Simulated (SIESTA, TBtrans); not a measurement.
# Transport through 13 atomic layers of GaAs(001), As-terminated, between Au(100) leads (relaxed at zero bias, lead layers held)

Which level of theory is enough for the transmission of 13 atomic layers of GaAs(001), As-terminated, between Au(100) leads (relaxed at zero bias, lead layers held)? The current runs along the third cell vector; the first and last atoms are layers of the leads.

Program: SIESTA 5.4.2 and TBtrans 5.4.2. Level of theory: PBE, numerical atomic orbitals (DZP), PseudoDojo norm-conserving files converted to PSML; other levels are named step by step, in the first sound run; inputs show where later runs differ. Results are calculated unless marked as measured.

## Step 1: The structure

The cell holds 39 atoms: 26 Au, 7 As and 6 Ga. Cell: a = 4.170 Å, b = 4.170 Å, c = 45.078 Å, α = 90.0°, β = 90.0°, γ = 90.0°. Regions: left electrode layer, 8 atoms (8 Au); scattering region, 23 atoms (10 Au, 7 As and 6 Ga); right electrode layer, 8 atoms (8 Au). The structure's axis is c.

## Step 2: Relaxing the channel

Contact distances set the coupling to the leads, so they are relaxed before any transport step; the lead layers are held so that they stay copies of the electrode cell.

Contents of RELAX.fdf:

```
SystemLabel RELAX
NumberOfAtoms 39
NumberOfSpecies 3
%block ChemicalSpeciesLabel
  1 79 Au
  2 33 As
  3 31 Ga
%endblock ChemicalSpeciesLabel
LatticeConstant 1.0 Ang
%block LatticeVectors
  4.170000 0.000000 0.000000
  0.000000 4.170000 0.000000
  0.000000 0.000000 45.078411
%endblock LatticeVectors
AtomicCoordinatesFormat Ang
%block AtomicCoordinatesAndAtomicSpecies
  0.000000 0.000000 1.042500 1
  2.085000 2.085000 1.042500 1
  2.085000 0.000000 3.127500 1
  0.000000 2.085000 3.127500 1
  0.000000 0.000000 5.212500 1
  2.085000 2.085000 5.212500 1
  2.085000 0.000000 7.297500 1
  0.000000 2.085000 7.297500 1
  0.000000 0.000000 9.382500 1
  2.085000 2.085000 9.382500 1
  2.085000 0.000000 11.467500 1
  0.000000 2.085000 11.467500 1
  0.000000 0.000000 13.070521 2
  2.085000 0.000000 14.474885 3
  2.085000 2.085000 15.879249 2
  0.000000 2.085000 17.283613 3
  0.000000 0.000000 18.687977 2
  2.085000 0.000000 20.092341 3
  2.085000 2.085000 21.496705 2
  0.000000 2.085000 22.901069 3
  0.000000 0.000000 24.305434 2
  2.085000 0.000000 25.709798 3
  2.085000 2.085000 27.114162 2
  0.000000 2.085000 28.518526 3
  0.000000 0.000000 29.922890 2
  2.085000 0.000000 31.525911 1
  0.000000 2.085000 31.525911 1
  0.000000 0.000000 33.610911 1
  2.085000 2.085000 33.610911 1
  2.085000 0.000000 35.695911 1
  0.000000 2.085000 35.695911 1
  0.000000 0.000000 37.780911 1
  2.085000 2.085000 37.780911 1
  2.085000 0.000000 39.865911 1
  0.000000 2.085000 39.865911 1
  0.000000 0.000000 41.950911 1
  2.085000 2.085000 41.950911 1
  2.085000 0.000000 44.035911 1
  0.000000 2.085000 44.035911 1
%endblock AtomicCoordinatesAndAtomicSpecies
XC.Functional GGA
XC.Authors PBE
PAO.BasisSize DZP
PAO.EnergyShift 0.01 Ry
PAO.SplitNorm 0.15
Mesh.Cutoff 200 Ry
ElectronicTemperature 1200 K
Spin non-polarized
MaxSCFIterations 100
SCF.MustConverge false
SCF.DM.Tolerance 0.001
SCF.H.Tolerance 0.01 eV
SCF.Mixer.Method Pulay
SCF.Mixer.Weight 0.1
SCF.Mixer.History 8
WriteMullikenPop 1
%block kgrid.MonkhorstPack
  3 0 0 0.0
  0 3 0 0.0
  0 0 1 0.0
%endblock kgrid.MonkhorstPack
MD.TypeOfRun Broyden
MD.Steps 14
MD.MaxForceTol 0.1 eV/Ang
MD.MaxDispl 0.15 Ang
Geometry.Must.Converge false
WriteForces true
WriteMDXmol true
%block Geometry.Constraints
  atom [1 -- 8]
  atom [32 -- 39]
%endblock Geometry.Constraints
```

The run is started by

```console
> OMP_NUM_THREADS=1 mpirun -n 4 siesta RELAX.fdf > relax.out
```

Output:

```text
[set-up: chosen lines alone; mixer, timer, moment and ruler lines and repeats of a warning are left out throughout]
                           *  WELCOME TO SIESTA  *
reinit: Reading from file RELAX.fdf
reinit: System Label: RELAX
Semicore shell(s) with  8 electrons included in the valence for Au
Semicore shell(s) with 10 electrons included in the valence for As
Semicore shell(s) with 10 electrons included in the valence for Ga
%block PAO.Basis                 # Define Basis set
# WARNING: This information might be incomplete!
Au                    5                    # Species label, number of l-shells
 n=5   0   1                         # n, l, Nzeta
   2.437
   1.000
 n=6   0   2                         # n, l, Nzeta
   6.130      4.444
   1.000      1.000
 n=5   1   1                         # n, l, Nzeta
   2.867
   1.000
 n=6   1   1                         # n, l, Nzeta
   6.130
   1.000
 n=5   2   2                         # n, l, Nzeta
   4.668      3.122
   1.000      1.000
As                    4                    # Species label, number of l-shells
 n=4   0   2                         # n, l, Nzeta
   4.878      3.442
   1.000      1.000
 n=4   1   2                         # n, l, Nzeta
   6.330      4.543
   1.000      1.000
 n=3   2   1                         # n, l, Nzeta
   2.547
   1.000
 n=4   2   1                         # n, l, Nzeta
   6.330
   1.000
Ga                    4                    # Species label, number of l-shells
 n=4   0   2                         # n, l, Nzeta
   5.761      4.135
   1.000      1.000
 n=4   1   2                         # n, l, Nzeta
   7.969      5.866
   1.000      1.000
 n=3   2   1                         # n, l, Nzeta
   3.094
   1.000
 n=4   2   1                         # n, l, Nzeta
   7.969
   1.000
%endblock PAO.Basis
siesta: System type = bulk
initatomlists: Number of atoms, orbitals, and projectors:     39   728   884
redata: Spin configuration                          = none
redata: Mesh Cutoff                                 =   200.0000 Ry
redata: Max. number of SCF Iter                     =      100
Total number of electrons:   677.000000
siesta: k-grid: Number of k-points = 5
  [ 1 -- 8 ]
  [ 32 -- 39 ]
                        Begin Broyden opt. move =      0
Attempting to read DM from file... Failed...
InitMesh: MESH = 36 x 36 x 384 = 497664
InitMesh: Mesh cutoff (required, used) =   200.000   200.552 Ry
[...]
iscf     Eharris(eV)        E_KS(eV)     FreeEng(eV)     dDmax    Ef(eV) dHmax(eV)
   scf:    1  -123266.817893  -132746.304354  -132747.533866  1.668756 -0.263811482.669342
   scf:    2  2503683.706380   705293.140480   705292.528115 30.820313 -3.859940**********
   scf:    3   -77767.354249  -130625.321063  -130626.075945 31.367916 -0.486971480.422396
   scf:    4  -136740.879894  -137326.131042  -137326.731253  9.621928 -1.644695 80.455902
   scf:    5  -137467.389821  -137422.576258  -137423.226701  0.560046 -1.760906 42.955182
   scf:    6  -137443.773247  -137450.090003  -137450.664599  0.243561 -1.768446 34.595383
   scf:    7  -137460.936541  -137467.590691  -137468.175428  0.097265 -1.774395 19.413665
   scf:    8  -137472.642160  -137483.093901  -137483.658363  0.333243 -1.946857 23.311434
   scf:    9  -137487.527425  -137487.290823  -137487.848334  0.168846 -2.087410 17.892172
   scf:   10  -137493.213211  -137491.870468  -137492.419243  0.071240 -2.151194  7.040590
   scf:   11  -137493.610967  -137493.087158  -137493.627600  0.060271 -2.234913  3.605042
   scf:   12  -137492.552453  -137493.137621  -137493.674578  0.049488 -2.243360  1.361482
[... 82 or more further cycles, with the geometry moves between them ...]
   scf:   10  -137493.784084  -137493.784092  -137494.310334  0.000166 -2.335447  0.009873
SCF Convergence by DM+H criterion
max |DM_out - DM_in|         :     0.0001657253
max |H_out - H_in|      (eV) :     0.0098732194
SCF cycle converged after 10 iterations
[...]
siesta: E_KS(eV) =          -137493.7841
[...]
Max    0.142914    constrained
[...]
[... cut ...]
[...]
InitMesh: MESH = 36 x 36 x 384 = 497664
InitMesh: Mesh cutoff (required, used) =   200.000   200.552 Ry
[...]
iscf     Eharris(eV)        E_KS(eV)     FreeEng(eV)     dDmax    Ef(eV) dHmax(eV)
   scf:    1  -137491.318832  -137492.981488  -137493.503818  0.037173 -2.353731  7.016348
   scf:    2    47081.771180   -76028.816744   -76030.090850 10.788529  0.025776**********
   scf:    3  -137750.708007  -137493.087511  -137493.604418 10.779179 -2.363283  6.438232
   scf:    4  -137493.883507  -137493.689872  -137494.211777  0.016823 -2.350995  2.324124
   scf:    5  -137493.648385  -137493.679949  -137494.201617  0.006701 -2.349448  2.487246
   scf:    6  -137493.825493  -137493.788099  -137494.311594  0.006707 -2.340634  0.737265
   scf:    7  -137493.798357  -137493.794456  -137494.318297  0.002452 -2.338722  0.466994
   scf:    8  -137493.799263  -137493.797760  -137494.321862  0.001785 -2.337697  0.214961
   scf:    9  -137493.797414  -137493.798316  -137494.322584  0.001657 -2.335779  0.075943
   scf:   10  -137493.798520  -137493.798437  -137494.322690  0.000407 -2.336014  0.036387
   scf:   11  -137493.798482  -137493.798474  -137494.322720  0.000430 -2.336138  0.009101
SCF Convergence by DM+H criterion
max |DM_out - DM_in|         :     0.0004298334
max |H_out - H_in|      (eV) :     0.0091007485
SCF cycle converged after 11 iterations
[...]
siesta: E_KS(eV) =          -137493.7985
[...]
Max    0.081779    constrained
[...]
outcoor: Relaxed atomic coordinates (Ang):
[...]
siesta: Final energy (eV):
siesta:  Band Struct. =  -20829.052805
siesta:       Kinetic =   54843.034351
siesta:       Hartree =  186803.266106
siesta:         Edftu =       0.000000
siesta:       Eso     =       0.000000
siesta:    Ext. field =       0.000000
siesta:         Exch. =  -24884.449006
siesta:         Corr. =   -1482.925348
siesta:     Bulk bias =       0.000000
siesta:   Exch.-corr. =  -26367.374354
siesta:  Ion-electron = -430797.619184
siesta:       Ion-ion =   78024.894607
siesta:       Ekinion =       0.000000
siesta: D3 dispersion =       0.000000
siesta:         Total = -137493.798474
siesta:         Fermi =      -2.336138
[...]
WARNING: BASIS_ENTHALPY and BASIS_HARRIS_ENTHALPY files are deprecated. They will be removed in future releases.
[...]
Job completed
Job completed
```

Wall time 7 min (4 MPI ranks of Arm Neoverse V1, shared host); peak memory 1.1 GiB.

Relaxation path:

```tsv
step	energy less that of the first step (eV)
1	0.0000
2	-0.0865
3	-0.2760
4	-0.3185
5	-0.4044
6	-0.4090
```

The atoms that moved most (Å):

```tsv
atom	dx	dy	dz	length
Au11	0.000	0.000	-0.241	0.241
Au27	0.000	0.000	0.241	0.241
Au29	0.000	0.000	0.093	0.093
Ga14	0.000	0.000	0.091	0.091
Ga24	0.000	0.000	-0.087	0.087
As13	0.000	0.000	0.083	0.083
Au12	0.000	0.000	0.080	0.080
As25	0.000	0.000	-0.079	0.079
```

The relaxed structure:

```xyz
39
Lattice="4.1700 0.0000 0.0000 0.0000 4.1700 0.0000 0.0000 0.0000 45.0784" Properties=species:S:1:pos:R:3 pbc="T T T"
Au    0.0000    0.0000    1.0425
Au    2.0850    2.0850    1.0425
Au    2.0850    0.0000    3.1275
Au    0.0000    2.0850    3.1275
Au    0.0000    0.0000    5.2125
Au    2.0850    2.0850    5.2125
Au    2.0850    0.0000    7.2975
Au    0.0000    2.0850    7.2975
Au    0.0000    0.0000    9.3234
Au    2.0850    2.0850    9.3076
Au    2.0850    0.0000   11.2261
Au    0.0000    2.0850   11.5471
As    0.0000    0.0000   13.1536
Ga    2.0850    0.0000   14.5657
As    2.0850    2.0850   15.9243
Ga    0.0000    2.0850   17.3165
As    0.0000    0.0000   18.7030
Ga    2.0850    0.0000   20.1013
As    2.0850    2.0850   21.5034
Ga    0.0000    2.0850   22.9020
As    0.0000    0.0000   24.3018
Ga    2.0850    0.0000   25.6837
As    2.0850    2.0850   27.0690
Ga    0.0000    2.0850   28.4313
As    0.0000    0.0000   29.8437
Au    2.0850    0.0000   31.4478
Au    0.0000    2.0850   31.7666
Au    0.0000    0.0000   33.6846
Au    2.0850    2.0850   33.7035
Au    2.0850    0.0000   35.7346
Au    0.0000    2.0850   35.7414
Au    0.0000    0.0000   37.7809
Au    2.0850    2.0850   37.7809
Au    2.0850    0.0000   39.8659
Au    0.0000    2.0850   39.8659
Au    0.0000    0.0000   41.9509
Au    2.0850    2.0850   41.9509
Au    2.0850    0.0000   44.0359
Au    0.0000    2.0850   44.0359
```

Numbers from this step:

```
free energy                            : -137494.3227 eV
Fermi energy                           : -2.336 eV
orbitals                               : 728
largest force component on a free atom : 0.08178 eV/Å
geometry steps                         : 7
```

The path lists 6 of the run's 7 geometries; the energy of the last one is missing from the table. From the first geometry to the last the energy changes by -0.423 eV.

## Step 3: One principal layer of the lead

This step: PBE, numerical atomic orbitals (DZP), PseudoDojo norm-conserving files converted to PSML; periodic bulk run (SIESTA 5.4.2).

System of this step: principal layer of the lead. The cell holds 8 atoms: 8 Au. Its edges and angles: a = 4.170 Å, b = 4.170 Å, c = 8.340 Å, α = 90.0°, β = 90.0°, γ = 90.0°. The structure's axis is c.

First the electrode alone: a periodic run of one principal layer, saved for the self-energies. Its Fermi level is the reference for all that follows.

Contents of ELEC.fdf:

```
SystemLabel ELEC
NumberOfAtoms 8
NumberOfSpecies 3
%block ChemicalSpeciesLabel
  1 79 Au
  2 33 As
  3 31 Ga
%endblock ChemicalSpeciesLabel
LatticeConstant 1.0 Ang
%block LatticeVectors
  4.170000 0.000000 0.000000
  0.000000 4.170000 0.000000
  0.000000 0.000000 8.340000
%endblock LatticeVectors
AtomicCoordinatesFormat Ang
%block AtomicCoordinatesAndAtomicSpecies
  0.000000 0.000000 1.042500 1
  2.085000 2.085000 1.042500 1
  2.085000 0.000000 3.127500 1
  0.000000 2.085000 3.127500 1
  0.000000 0.000000 5.212500 1
  2.085000 2.085000 5.212500 1
  2.085000 0.000000 7.297500 1
  0.000000 2.085000 7.297500 1
%endblock AtomicCoordinatesAndAtomicSpecies
XC.Functional GGA
XC.Authors PBE
PAO.BasisSize DZP
PAO.EnergyShift 0.01 Ry
PAO.SplitNorm 0.15
Mesh.Cutoff 300 Ry
ElectronicTemperature 300 K
Spin non-polarized
MaxSCFIterations 200
SCF.MustConverge true
SCF.DM.Tolerance 0.0001
SCF.H.Tolerance 0.001 eV
SCF.Mixer.Method Pulay
SCF.Mixer.Weight 0.05
SCF.Mixer.History 10
WriteMullikenPop 1
%block kgrid.MonkhorstPack
  6 0 0 0.0
  0 6 0 0.0
  0 0 12 0.0
%endblock kgrid.MonkhorstPack
Diag.ParallelOverK true
TS.HS.Save true
TS.DE.Save true
```

The run is started by

```console
> OMP_NUM_THREADS=1 mpirun -n 4 siesta ELEC.fdf > periodic.lead.out
```

Output:

```text
[set-up: chosen lines alone; mixer, timer, moment and ruler lines and repeats of a warning are left out throughout]
                           *  WELCOME TO SIESTA  *
reinit: Reading from file ELEC.fdf
reinit: System Label: ELEC
Semicore shell(s) with  8 electrons included in the valence for Au
Semicore shell(s) with 10 electrons included in the valence for As
Semicore shell(s) with 10 electrons included in the valence for Ga
%block PAO.Basis                 # Define Basis set
# WARNING: This information might be incomplete!
Au                    5                    # Species label, number of l-shells
 n=5   0   1                         # n, l, Nzeta
   2.437
   1.000
 n=6   0   2                         # n, l, Nzeta
   6.130      4.444
   1.000      1.000
 n=5   1   1                         # n, l, Nzeta
   2.867
   1.000
 n=6   1   1                         # n, l, Nzeta
   6.130
   1.000
 n=5   2   2                         # n, l, Nzeta
   4.668      3.122
   1.000      1.000
As                    4                    # Species label, number of l-shells
 n=4   0   2                         # n, l, Nzeta
   4.878      3.442
   1.000      1.000
 n=4   1   2                         # n, l, Nzeta
   6.330      4.543
   1.000      1.000
 n=3   2   1                         # n, l, Nzeta
   2.547
   1.000
 n=4   2   1                         # n, l, Nzeta
   6.330
   1.000
Ga                    4                    # Species label, number of l-shells
 n=4   0   2                         # n, l, Nzeta
   5.761      4.135
   1.000      1.000
 n=4   1   2                         # n, l, Nzeta
   7.969      5.866
   1.000      1.000
 n=3   2   1                         # n, l, Nzeta
   3.094
   1.000
 n=4   2   1                         # n, l, Nzeta
   7.969
   1.000
%endblock PAO.Basis
siesta: System type = bulk
initatomlists: Number of atoms, orbitals, and projectors:      8   152   200
redata: Spin configuration                          = none
redata: Mesh Cutoff                                 =   300.0000 Ry
redata: Max. number of SCF Iter                     =      200
Total number of electrons:   152.000000
siesta: k-grid: Number of k-points = 240
Attempting to read DM from file... Failed...
InitMesh: MESH = 48 x 48 x 90 = 207360
InitMesh: Mesh cutoff (required, used) =   300.000   321.851 Ry
[...]
iscf     Eharris(eV)        E_KS(eV)     FreeEng(eV)     dDmax    Ef(eV) dHmax(eV)
   scf:    1   -32185.910798   -32225.055074   -32225.065596  1.796731  0.693016 11.990292
   scf:    2   -32236.641173   -32230.953244   -32230.963551  0.103014  0.419524 10.613905
   scf:    3   -32260.927681   -32251.847213   -32251.854933  0.662901 -1.443272  0.136670
   scf:    4   -32251.781225   -32251.820534   -32251.828362  0.018868 -1.514937  0.263518
   scf:    5   -32251.868657   -32251.850413   -32251.858054  0.016492 -1.559256  0.049754
   scf:    6   -32251.846700   -32251.849534   -32251.857133  0.007368 -1.545263  0.079564
   scf:    7   -32251.851424   -32251.850924   -32251.858540  0.005021 -1.556453  0.006072
   scf:    8   -32251.850931   -32251.850928   -32251.858544  0.000086 -1.556121  0.004432
   scf:    9   -32251.850934   -32251.850932   -32251.858548  0.000234 -1.555548  0.000206
mix: Pulay -- inversion failed, > SVD [rank/size] 4 / 8
   scf:   10   -32251.850932   -32251.850932   -32251.858548  0.000015 -1.555529  0.000039
SCF Convergence by DM+H criterion
max |DM_out - DM_in|         :     0.0000152629
max |H_out - H_in|      (eV) :     0.0000392254
SCF cycle converged after 10 iterations
[...]
siesta: E_KS(eV) =           -32251.8509
[...]
Max    0.027534    constrained
[...]
siesta: Final energy (eV):
siesta:  Band Struct. =   -5007.517998
siesta:       Kinetic =    9241.663714
siesta:       Hartree =    5919.499755
siesta:         Edftu =       0.000000
siesta:       Eso     =       0.000000
siesta:    Ext. field =       0.000000
siesta:         Exch. =   -5336.336540
siesta:         Corr. =    -329.981033
siesta:     Bulk bias =       0.000000
siesta:   Exch.-corr. =   -5666.317573
siesta:  Ion-electron =  -22022.383013
siesta:       Ion-ion =  -19724.313815
siesta:       Ekinion =       0.000000
siesta: D3 dispersion =       0.000000
siesta:         Total =  -32251.850932
siesta:         Fermi =      -1.555529
[...]
WARNING: BASIS_ENTHALPY and BASIS_HARRIS_ENTHALPY files are deprecated. They will be removed in future releases.
[...]
Mulliken Atomic Populations:
Atom #   charge [q] valence [e]  Species
     1    -0.000000   19.000000  Au
     2    -0.000000   19.000000  Au
     3    -0.000000   19.000000  Au
     4    -0.000000   19.000000  Au
     5     0.000000   19.000000  Au
     6     0.000000   19.000000  Au
     7     0.000000   19.000000  Au
     8     0.000000   19.000000  Au
--------------------
 Total     0.000000
[...]
Job completed
Job completed
```

Wall time 19 s (4 MPI ranks); peak memory 0.79 GiB.

Numbers from this step:

```yaml
free_energy: -32251.8585 eV
fermi_energy: -1.556 eV
orbitals: 152
largest_coupling_past_the_next_principal_layer: 0 eV
```

SIESTA lists orbital radii in bohr. The longest on the lead's atoms, 6.13 bohr, is 3.24 Å, so two such orbitals overlap up to 6.49 Å; the nearest atoms of layers two apart are 10.63 Å apart. The projectors of the pseudopotentials let the Hamiltonian reach a little farther than the overlap.

The open system couples each principal layer to its neighbours alone. The stored Hamiltonian has no element past the next layer.

[end of part 1 of 3]

[Logs are printed without paths, hosts, clocks, repeated set-up lines and the standing remarks that a program may print on its own settings, such as how far it seeks lower states.]

[Hosts, paths, dates, database ids (printed as entryN), source tags and the programs' standing remarks are cut or masked in the printed files.]

[The hand estimate by Mott's formula is printed only where it lies within 25 % of the full integral.]
